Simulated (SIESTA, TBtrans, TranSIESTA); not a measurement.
# Green-function transport: 3 layers of CaO(001) between Nb(100) leads (relaxed at zero bias, lead layers held), part 3 of 4

Aim: how much does the transmission of 3 layers of CaO(001) between Nb(100) leads (relaxed at zero bias, lead layers held) hang on the level of theory, and what does each level cost? The current runs along the third cell vector; the first and last atoms are layers of the leads.

SIESTA 5.4.2, TranSIESTA 5.4.2 and TBtrans 5.4.2; PBE, numerical atomic orbitals (DZP), PseudoDojo norm-conserving files converted to PSML; other levels are named step by step (the session's first sound run).

So far, conductance (G₀): step 5 (T(E) at 0 V) 7.8e-4. Also open channels of the lead: step 5 2.68.

**6. Self-consistent junction, 0 V, case periodic cell**

This step: PBE, numerical atomic orbitals (DZP), PseudoDojo norm-conserving files converted to PSML; periodic run of the junction (SIESTA 5.4.2).

Changed here: periodic cell. A periodic run needs no contour and no self-energies in its cycle; at zero bias it agrees with the open one where the leads screen well.

DEV.fdf

```
SystemLabel DEV
NumberOfAtoms 19
NumberOfSpecies 3
%block ChemicalSpeciesLabel
  1 41 Nb
  2 8 O
  3 20 Ca
%endblock ChemicalSpeciesLabel
LatticeConstant 1.0 Ang
%block LatticeVectors
  3.320000 0.000000 0.000000
  0.000000 3.320000 0.000000
  0.000000 0.000000 29.200000
%endblock LatticeVectors
AtomicCoordinatesFormat Ang
%block AtomicCoordinatesAndAtomicSpecies
  0.000000 0.000000 0.830000 1
  1.660000 1.660000 2.490000 1
  0.000000 0.000000 4.150000 1
  1.660000 1.660000 5.810000 1
  0.000000 -0.000000 7.473660 1
  1.660000 1.660000 8.914416 1
  1.660000 1.660000 11.271388 2
  0.000000 -0.000000 11.224557 3
  -0.000000 0.000000 13.771068 2
  1.660000 1.660000 13.768055 3
  1.660000 1.660000 16.263708 2
  0.000000 0.000000 16.309918 3
  1.660000 1.660000 18.629888 1
  0.000000 0.000000 20.073228 1
  1.660000 1.660000 21.749129 1
  0.000000 0.000000 23.390000 1
  1.660000 1.660000 25.050000 1
  0.000000 0.000000 26.710000 1
  1.660000 1.660000 28.370000 1
%endblock AtomicCoordinatesAndAtomicSpecies
XC.Functional GGA
XC.Authors PBE
PAO.BasisSize DZP
PAO.EnergyShift 0.01 Ry
PAO.SplitNorm 0.15
Mesh.Cutoff 300 Ry
ElectronicTemperature 300 K
Spin non-polarized
MaxSCFIterations 200
SCF.MustConverge true
SCF.DM.Tolerance 0.0001
SCF.H.Tolerance 0.001 eV
SCF.Mixer.Method Pulay
SCF.Mixer.Weight 0.05
SCF.Mixer.History 10
WriteMullikenPop 1
%block kgrid.MonkhorstPack
  8 0 0 0.0
  0 8 0 0.0
  0 0 2 0.0
%endblock kgrid.MonkhorstPack
%block TS.Elecs
  Left
  Right
%endblock TS.Elecs
%block TS.Elec.Left
  HS ELEC.TSHS
  DM-init bulk
  chemical-potential Left
  semi-inf-direction -A3
  electrode-position 1
  bulk true
  Eta 0.0001 eV
  Out-of-core true
  tbt.Out-of-core false
%endblock TS.Elec.Left
%block TS.Elec.Right
  HS ELEC.TSHS
  DM-init bulk
  chemical-potential Right
  semi-inf-direction +A3
  electrode-position end -1
  bulk true
  Eta 0.0001 eV
  Out-of-core true
  tbt.Out-of-core false
%endblock TS.Elec.Right
%block TS.ChemPots
  Left
  Right
%endblock TS.ChemPots
%block TS.ChemPot.Left
  mu V/2
  contour.eq
    begin
      C-Left
      T-Left
    end
%endblock TS.ChemPot.Left
%block TS.Contour.C-Left
  part circle
  from -80.0 eV + V/2 to -10 kT + V/2
  points 40
  method g-legendre
%endblock TS.Contour.C-Left
%block TS.Contour.T-Left
  part tail
  from prev to inf
  points 10
  method g-fermi
%endblock TS.Contour.T-Left
%block TS.ChemPot.Right
  mu -V/2
  contour.eq
    begin
      C-Right
      T-Right
    end
%endblock TS.ChemPot.Right
%block TS.Contour.C-Right
  part circle
  from -80.0 eV - V/2 to -10 kT - V/2
  points 40
  method g-legendre
%endblock TS.Contour.C-Right
%block TS.Contour.T-Right
  part tail
  from prev to inf
  points 10
  method g-fermi
%endblock TS.Contour.T-Right
TS.Elecs.Neglect.Principal true
TS.Contours.Eq.Pole 2.5 eV
%block TS.Contours.nEq
  neq
%endblock TS.Contours.nEq
%block TS.Contour.nEq.neq
  part line
  from -|V|/2 - 5 kT to |V|/2 + 5 kT
  delta 0.02 eV
  method mid-rule
%endblock TS.Contour.nEq.neq
Diag.ParallelOverK true
SaveElectrostaticPotential true
DM.UseSaveDM true
SolutionMethod diagon
TS.HS.Save true
```

Run with:

```sh
OMP_NUM_THREADS=1 mpirun -n 4 siesta DEV.fdf > periodic.scf0.out
```

Output:

```text
[...]
initatomlists: Number of atoms, orbitals, and projectors:     19   313   327
siesta: k-grid: Number of k-points = 77
Attempting to read DM from file... Failed...
InitMesh: MESH = 36 x 36 x 320 = 414720
[...]
iscf     Eharris(eV)        E_KS(eV)     FreeEng(eV)     dDmax    Ef(eV) dHmax(eV)
[...]
scf:   26   -26535.330584   -26535.330583   -26535.372841  0.000137 -4.153532  0.002209
   scf:   27   -26535.330584   -26535.330583   -26535.372841  0.000017 -4.153572  0.001796
   scf:   28   -26535.330594   -26535.330588   -26535.372842  0.000178 -4.153835  0.000539
   scf:   29   -26535.330590   -26535.330589   -26535.372842  0.000038 -4.153909  0.000361
[...]
SCF Convergence by DM+H criterion
max |DM_out - DM_in|         :     0.0000383328
max |H_out - H_in|      (eV) :     0.0003607529
SCF cycle converged after 29 iterations
siesta:         Total =  -26535.330589
siesta:         Fermi =      -4.153909
Job completed
```

Wall time 2 min (4 MPI ranks of Arm Neoverse V1, shared host); peak memory 1.2 GiB.

Counted from each run's Fermi level, the end layer's on-site energies lie 0.032 eV from those of the bulk electrode, a small step on average.

**7. T(E) at 0 V, case periodic cell**

This step: PBE, numerical atomic orbitals (DZP), PseudoDojo norm-conserving files converted to PSML; Hamiltonian of the periodic cell between leads' self-energies (TBtrans 5.4.2).

TBT.fdf

```
TS.Voltage 0 eV
TBT.HS DEV.TSHS
%block TBT.k
  16 0 0 0.0
  0 16 0 0.0
  0 0 1 0.0
%endblock TBT.k
%block TBT.Contour.line
  from -0.62 eV to 0.62 eV
  delta 0.04 eV
  method mid-rule
%endblock TBT.Contour.line
TBT.T.Bulk true
TBT.DOS.Gf true
TBT.T.Eig 0
TBT.Elecs.Eta 0.0001 eV
%include DEV.fdf
```

Run with:

```sh
OMP_NUM_THREADS=1 mpirun -n 4 tbtrans TBT.fdf > periodic.tbt0.out
```

Output:

```text
[set-up: chosen lines alone; mixer, timer, moment and ruler lines and repeats of a warning are left out throughout]
                           *  WELCOME TO TBtrans  *
reinit: Reading from file TBT.fdf
reinit: System Label: DEV
tbt: Number of transport k-points = 130
tbt: Electronic temperature (reference)             =  300.0000 K
tbt: No applied bias
tbt:           >> Electrodes <<
tbt: >> Left
tbt:   Chemical shift                               =    0.000000 eV
tbt:   Electronic temperature                       =  300.000000 K
[...]
tbt:   Chemical shift                               =    0.000000 eV
tbt:   Electronic temperature                       =  300.000000 K
tbt:   Electrode self-energy imaginary Eta          =  0.1000E-03 eV
ts:              >> TBtrans contour <<
 Left principal cell is perfect!
 Right principal cell is perfect!
Region (11): [A]-device
  [ 5 -- 15 ]
  [ 1 -- 4 ]
  [ 16 -- 19 ]
  [ 12 -- 15 ]
Region (3): [TRI] device region
tbt: [memory] sum of electrode and sparse: 8.800 MB
tbt: Estimated file size of DEV.TBT.nc: 4.867 MB
[...]
Currents (ensure entire Fermi function window):
Left -> Right, V [V] / I [A]:  0.00000     V /  0.00000     A
Left -> Right, V [V] / P [W]:  0.00000     V /  0.00000     W
```

It took 59 s on 4 MPI ranks; peak memory 0.2 GiB.

One spin. Transmission against energy, zero at the Fermi level:

| energy (eV) | transmission |
| --- | --- |
| -0.600 | 7.0e-4 |
| -0.560 | 4.8e-4 |
| -0.520 | 3.9e-4 |
| -0.480 | 3.2e-4 |
| -0.440 | 5.8e-4 |
| -0.400 | 5.6e-4 |
| -0.360 | 6.2e-4 |
| -0.320 | 4.2e-4 |
| -0.280 | 5.5e-4 |
| -0.240 | 8.1e-4 |
| -0.200 | 0.00154 |
| -0.160 | 0.00159 |
| -0.120 | 0.00175 |
| -0.080 | 7.6e-4 |
| -0.040 | 6.0e-4 |
| 0.000 | 4.9e-4 |
| 0.040 | 4.8e-4 |
| 0.080 | 7.0e-4 |
| 0.120 | 6.6e-4 |
| 0.160 | 0.00138 |
| 0.200 | 0.00164 |
| 0.240 | 9.6e-4 |
| 0.280 | 0.00171 |
| 0.320 | 0.00149 |
| 0.360 | 0.00264 |
| 0.400 | 9.8e-4 |
| 0.440 | 7.1e-4 |
| 0.480 | 7.2e-4 |
| 0.520 | 5.4e-4 |
| 0.560 | 6.3e-4 |
| 0.600 | 0.00109 |

The conductance is 5.8e-4 G0, 25 % under that of the case PBE, DZP. That is a thermal mean; T at the Fermi level itself gives 4.9e-4 G0, and T(E) is not smooth near it. Per area that is a resistance of 2.45 Ω µm².

**8. The junction at zero bias, case basis SZP, periodic cell**

This step: PBE, numerical atomic orbitals (SZP), PseudoDojo norm-conserving files converted to PSML; periodic run of the junction (SIESTA 5.4.2).

Changed here: basis SZP, periodic cell. A smaller basis is cheaper as a rule and a larger one more complete; the conductance shows what that is worth. The electrode was run again at this level first.

Edit DEV.fdf of step 6 so:

```diff
@@ -38,3 +38,3 @@
 XC.Authors PBE
-PAO.BasisSize DZP
+PAO.BasisSize SZP
 PAO.EnergyShift 0.01 Ry
```

Run with:

```sh
OMP_NUM_THREADS=1 mpirun -n 4 siesta DEV.fdf > szp.scf0.out
```

Output:

```text
[...]
initatomlists: Number of atoms, orbitals, and projectors:     19   220   327
siesta: k-grid: Number of k-points = 77
Attempting to read DM from file... Failed...
InitMesh: MESH = 36 x 36 x 320 = 414720
[...]
iscf     Eharris(eV)        E_KS(eV)     FreeEng(eV)     dDmax    Ef(eV) dHmax(eV)
[...]
scf:   27   -26530.266193   -26530.266191   -26530.308130  0.000058 -3.941697  0.003324
   scf:   28   -26530.266192   -26530.266191   -26530.308130  0.000042 -3.941819  0.002536
   scf:   29   -26530.266201   -26530.266196   -26530.308131  0.000061 -3.941854  0.001230
   scf:   30   -26530.266206   -26530.266201   -26530.308131  0.000043 -3.941835  0.000861
[...]
SCF Convergence by DM+H criterion
max |DM_out - DM_in|         :     0.0000434808
max |H_out - H_in|      (eV) :     0.0008609355
SCF cycle converged after 30 iterations
siesta:         Total =  -26530.266201
siesta:         Fermi =      -3.941835
Job completed
```

The job ended after 67 s (4 MPI ranks; peak memory 1 GiB).

Counted from each run's Fermi level, the end layer's on-site energies lie 0.035 eV from those of the bulk electrode, a small step on average. The largest force on an atom between the electrode layers is 0.63 eV/Å.

**9. Transmission at zero bias, case basis SZP, periodic cell**

This step: PBE, numerical atomic orbitals (SZP), PseudoDojo norm-conserving files converted to PSML; Hamiltonian of the periodic cell between leads' self-energies (TBtrans 5.4.2).

TBT.fdf is that of step 7.

Run with:

```sh
OMP_NUM_THREADS=1 mpirun -n 4 tbtrans TBT.fdf > szp.tbt0.out
```

Output:

```text
[set-up: chosen lines alone; mixer, timer, moment and ruler lines and repeats of a warning are left out throughout]
                           *  WELCOME TO TBtrans  *
reinit: Reading from file TBT.fdf
reinit: System Label: DEV
tbt: Number of transport k-points = 130
tbt: Electronic temperature (reference)             =  300.0000 K
tbt: No applied bias
tbt:           >> Electrodes <<
tbt: >> Left
tbt:   Chemical shift                               =    0.000000 eV
tbt:   Electronic temperature                       =  300.000000 K
[...]
tbt:   Chemical shift                               =    0.000000 eV
tbt:   Electronic temperature                       =  300.000000 K
tbt:   Electrode self-energy imaginary Eta          =  0.1000E-03 eV
ts:              >> TBtrans contour <<
 Left principal cell is perfect!
 Right principal cell is perfect!
Region (11): [A]-device
  [ 5 -- 15 ]
  [ 1 -- 4 ]
  [ 16 -- 19 ]
  [ 12 -- 15 ]
Region (3): [TRI] device region
tbt: [memory] sum of electrode and sparse: 4.849 MB
tbt: Estimated file size of DEV.TBT.nc: 3.437 MB
[...]
Currents (ensure entire Fermi function window):
Left -> Right, V [V] / I [A]:  0.00000     V /  0.00000     A
Left -> Right, V [V] / P [W]:  0.00000     V /  0.00000     W
```

Run time: 22 s. Hardware: 4 MPI ranks; peak memory 0.2 GiB.

One spin. Transmission against energy, zero at the Fermi level:

| energy (eV) | transmission |
| --- | --- |
| -0.600 | 0.00121 |
| -0.560 | 0.00150 |
| -0.480 | 0.00116 |
| -0.440 | 0.00126 |
| -0.360 | 0.00238 |
| -0.320 | 0.00144 |
| -0.240 | 0.00148 |
| -0.200 | 0.00473 |
| -0.160 | 0.00169 |
| -0.080 | 0.00183 |
| -0.040 | 0.00138 |
| 0.000 | 0.00117 |
| 0.040 | 0.00121 |
| 0.080 | 0.00472 |
| 0.160 | 0.00326 |
| 0.200 | 0.00722 |
| 0.240 | 0.00419 |
| 0.280 | 0.0333 |
| 0.320 | 0.00876 |
| 0.360 | 0.0186 |
| 0.440 | 0.00285 |
| 0.480 | 0.00263 |
| 0.560 | 9.8e-4 |
| 0.600 | 0.00109 |

The conductance is 0.00154 G0, 2.0 times that of the case PBE, DZP. That is a thermal mean; T at the Fermi level itself gives 0.00117 G0, and T(E) is not smooth near it. Per area that is a resistance of 0.926 Ω µm².

**10. The junction at zero bias, case functional LDA, periodic cell**

This step: LDA, numerical atomic orbitals (DZP), PseudoDojo norm-conserving files converted to PSML; periodic run of the junction (SIESTA 5.4.2).

Changed here: functional LDA, periodic cell. The functional moves the levels of the channel against the Fermi level. The electrode was run again at this level first.

Edit DEV.fdf of step 8 so:

```diff
@@ -36,5 +36,5 @@
 %endblock AtomicCoordinatesAndAtomicSpecies
-XC.Functional GGA
-XC.Authors PBE
-PAO.BasisSize SZP
+XC.Functional LDA
+XC.Authors PW92
+PAO.BasisSize DZP
 PAO.EnergyShift 0.01 Ry
```

Run with:

```sh
OMP_NUM_THREADS=1 mpirun -n 4 siesta DEV.fdf > lda.scf0.out
```

Output:

```text
[...]
initatomlists: Number of atoms, orbitals, and projectors:     19   313   327
siesta: k-grid: Number of k-points = 77
Attempting to read DM from file... Failed...
InitMesh: MESH = 36 x 36 x 320 = 414720
[...]
iscf     Eharris(eV)        E_KS(eV)     FreeEng(eV)     dDmax    Ef(eV) dHmax(eV)
[...]
scf:   24   -26551.762881   -26551.762887   -26551.806783  0.000610 -4.343071  0.004371
   scf:   25   -26551.762885   -26551.762886   -26551.806783  0.000052 -4.343128  0.004146
   scf:   26   -26551.762889   -26551.762888   -26551.806785  0.000074 -4.343148  0.001563
   scf:   27   -26551.762889   -26551.762888   -26551.806785  0.000052 -4.343190  0.000960
[...]
SCF Convergence by DM+H criterion
max |DM_out - DM_in|         :     0.0000516081
max |H_out - H_in|      (eV) :     0.0009602486
SCF cycle converged after 27 iterations
siesta:         Total =  -26551.762888
siesta:         Fermi =      -4.343190
Job completed
```

It took 1.8 min on 4 MPI ranks; peak memory 1.1 GiB.

Counted from each run's Fermi level, the end layer's on-site energies lie 0.037 eV from those of the bulk electrode, a small step on average. The largest force on an atom between the electrode layers is 0.36 eV/Å.

**11. T(E) at 0 V, case functional LDA, periodic cell**

This step: LDA, numerical atomic orbitals (DZP), PseudoDojo norm-conserving files converted to PSML; Hamiltonian of the periodic cell between leads' self-energies (TBtrans 5.4.2).

TBT.fdf is that of step 9.

Run with:

```sh
OMP_NUM_THREADS=1 mpirun -n 4 tbtrans TBT.fdf > lda.tbt0.out
```

Output:

```text
[set-up: chosen lines alone; mixer, timer, moment and ruler lines and repeats of a warning are left out throughout]
                           *  WELCOME TO TBtrans  *
reinit: Reading from file TBT.fdf
reinit: System Label: DEV
tbt: Number of transport k-points = 130
tbt: Electronic temperature (reference)             =  300.0000 K
tbt: No applied bias
tbt:           >> Electrodes <<
tbt: >> Left
tbt:   Chemical shift                               =    0.000000 eV
tbt:   Electronic temperature                       =  300.000000 K
[...]
tbt:   Chemical shift                               =    0.000000 eV
tbt:   Electronic temperature                       =  300.000000 K
tbt:   Electrode self-energy imaginary Eta          =  0.1000E-03 eV
ts:              >> TBtrans contour <<
 Left principal cell is perfect!
 Right principal cell is perfect!
Region (11): [A]-device
  [ 5 -- 15 ]
  [ 1 -- 4 ]
  [ 16 -- 19 ]
  [ 12 -- 15 ]
Region (3): [TRI] device region
tbt: [memory] sum of electrode and sparse: 8.726 MB
tbt: Estimated file size of DEV.TBT.nc: 4.866 MB
[...]
Currents (ensure entire Fermi function window):
Left -> Right, V [V] / I [A]:  0.00000     V /  0.00000     A
Left -> Right, V [V] / P [W]:  0.00000     V /  0.00000     W
```

Wall time 59 s (4 MPI ranks); peak memory 0.21 GiB.

One spin. Transmission against energy, zero at the Fermi level:

energy (eV), transmission and a bar:
```
   -0.600    0.00078 ###
   -0.560    0.00067 ##
   -0.520    0.00034 
   -0.480    0.00035 
   -0.440    0.00039 
   -0.400    0.00080 ###
   -0.360    0.00048 #
   -0.320    0.00048 #
   -0.280    0.00064 ##
   -0.240    0.00094 ####
   -0.200    0.00493 ##############################
   -0.160    0.00191 ##########
   -0.120    0.00179 #########
   -0.080    0.00086 ###
   -0.040    0.00071 ##
    0.000    0.00062 ##
    0.040    0.00060 ##
    0.080    0.00182 ##########
    0.120    0.00056 #
    0.160    0.00102 ####
    0.200    0.00122 ######
    0.240    0.00097 ####
    0.280    0.00335 ####################
    0.320    0.00135 #######
    0.360    0.00194 ##########
    0.400    0.00101 ####
    0.440    0.00110 #####
    0.480    0.00069 ##
    0.520    0.00065 ##
    0.560    0.00085 ###
    0.600    0.00166 #########
```

The conductance is 7.5e-4 G0, 3.2 % under that of the case PBE, DZP. That is a thermal mean; T at the Fermi level itself gives 6.2e-4 G0, and T(E) is not smooth near it. Per area that is a resistance of 1.89 Ω µm².

**12. Self-consistent junction, 0 V (run 2)**

This step: PBE, numerical atomic orbitals (DZP), PseudoDojo norm-conserving files converted to PSML; periodic run of the junction (SIESTA 5.4.2).

 The transverse mesh named in this case acts in the transmission step alone.

Edit DEV.fdf of step 10 so:

```diff
@@ -36,4 +36,4 @@
 %endblock AtomicCoordinatesAndAtomicSpecies
-XC.Functional LDA
-XC.Authors PW92
+XC.Functional GGA
+XC.Authors PBE
 PAO.BasisSize DZP
```

Run with:

```sh
OMP_NUM_THREADS=1 mpirun -n 4 siesta DEV.fdf > dense.scf0.out
```

Output:

```text
[...]
initatomlists: Number of atoms, orbitals, and projectors:     19   313   327
siesta: k-grid: Number of k-points = 77
Attempting to read DM from file... Failed...
InitMesh: MESH = 36 x 36 x 320 = 414720
[...]
iscf     Eharris(eV)        E_KS(eV)     FreeEng(eV)     dDmax    Ef(eV) dHmax(eV)
[...]
scf:   26   -26535.330584   -26535.330583   -26535.372841  0.000137 -4.153532  0.002209
   scf:   27   -26535.330584   -26535.330583   -26535.372841  0.000017 -4.153572  0.001796
   scf:   28   -26535.330594   -26535.330588   -26535.372842  0.000178 -4.153835  0.000539
   scf:   29   -26535.330590   -26535.330589   -26535.372842  0.000038 -4.153909  0.000361
[...]
SCF Convergence by DM+H criterion
max |DM_out - DM_in|         :     0.0000383328
max |H_out - H_in|      (eV) :     0.0003607529
SCF cycle converged after 29 iterations
siesta:         Total =  -26535.330589
siesta:         Fermi =      -4.153909
Job completed
```

Run time: 2 min. Hardware: 4 MPI ranks; peak memory 1.2 GiB.

Counted from each run's Fermi level, the end layer's on-site energies lie 0.032 eV from those of the bulk electrode, a small step on average.

[end of part 3 of 4]

[Logs are printed without paths, hosts, clocks, repeated set-up lines and the standing remarks that a program may print on its own settings, such as how far it seeks lower states.]

[Hosts, paths, dates, database ids (printed as entryN), source tags and the programs' standing remarks are cut or masked in the printed files.]

[The hand estimate by Mott's formula is printed only where it lies within 25 % of the full integral.]
